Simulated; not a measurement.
## VSiPd in the AlB2 type: electron–phonon coupling and resistivity

The structure is hexagonal, space group P-6m2 (No. 187). Conventional cell: a = 4.173 Å, b = 4.173 Å, c = 2.771 Å, α = 90.00°, β = 90.00°, γ = 120.00°. Nearest to V lie 2 V at 2.77 Å and 6 Si at 2.78 Å and 6 Pd at 2.78 Å. Nearest to Si lie 3 Pd at 2.41 Å and 2 Si at 2.77 Å and 6 V at 2.78 Å. Pd has 3 Si at 2.41 Å and 2 Pd at 2.77 Å and 6 V at 2.78 Å nearest. Farther neighbours are not listed.

```yaml
method: DFT PBE, scalar-relativistic, plane waves, PAW; PAW set soft_1
program: unnamed code
settings_of_one_run: cutoff 420 eV, 4×4×6 k-mesh, Methfessel-Paxton occupations, smearing width 0.2 eV, 8×8×12 scattering mesh, electron occupations off, 2×2×2 q-mesh, PAW set soft 1
cost: 7 runs, 13 min in all on 4 threads of AMD EPYC 7R13 (Zen 3), shared host (the runs of this entry)
notes: The structure was built from a prototype and need not be the compound’s stable phase. This run has no spin polarisation, although V can carry a moment. The resistivity is not converged: the component that moves most changes by 71 % between the two finest meshes at 300 K. The structure is a hand-built model. At 800 K the mean free path from ρℓ/ρ falls to about 0.65 nm in the direction where it is shortest, a few atomic spacings, where real metals begin to saturate below the Boltzmann values. In the run quoted no mode is imaginary at the wavevectors of the 2×2×2 mesh; wavevectors off that mesh are interpolated. Only scattering by harmonic phonons counts; impurities, grain boundaries and thermal expansion are left out. The structure was built by hand as an ordered model, and its stability against other phases was not tested.
run: PBE, q 2×2×2, k 4×4×6, scattering 8×8×12
coupling_constant_lambda: 0.539
log_mean_phonon_energy_omega_log: 17.1 meV
states_at_the_fermi_level: 1.69 states/eV/spin/cell
resistivity_at_300_k: 51.2, 51.2, 51.9 μΩ cm (xx, yy, zz)
drude_plasma_energy: 3.53, 3.53, 3.57 eV (xx, yy, zz)
resistivity_times_mean_free_path: 11.2, 11.2, 9.31 × 10⁻¹⁶ Ω m² (xx, yy, zz)
hall_coefficient_at_300_k: -19, -19, -11 (field along x, y, z) × 10⁻¹¹ m³/C
change_between_its_two_finest_scattering_meshes: λ 362 %, resistivity at 300 K 71 %
time_of_that_run: 60 s
```

On the last rung that gave a resistivity at the base settings (q 2×2×2, k 4×4×6, scattering 8×8×12), VSiPd in the AlB2 type has λ = 0.54 and a phonon-limited resistivity of 51.4 μΩ cm at 300 K. Twice the integral of α²F/ω over this curve gives λ = 0.54, half of it from below 17.1 meV.

[Logs are printed without paths, hosts, clocks, repeated set-up lines and the standing remarks that a program may print on its own settings, such as how far it seeks lower states.]

[Hosts, paths, dates, database ids (printed as entryN), source tags and the programs' standing remarks are cut or masked in the printed files.]
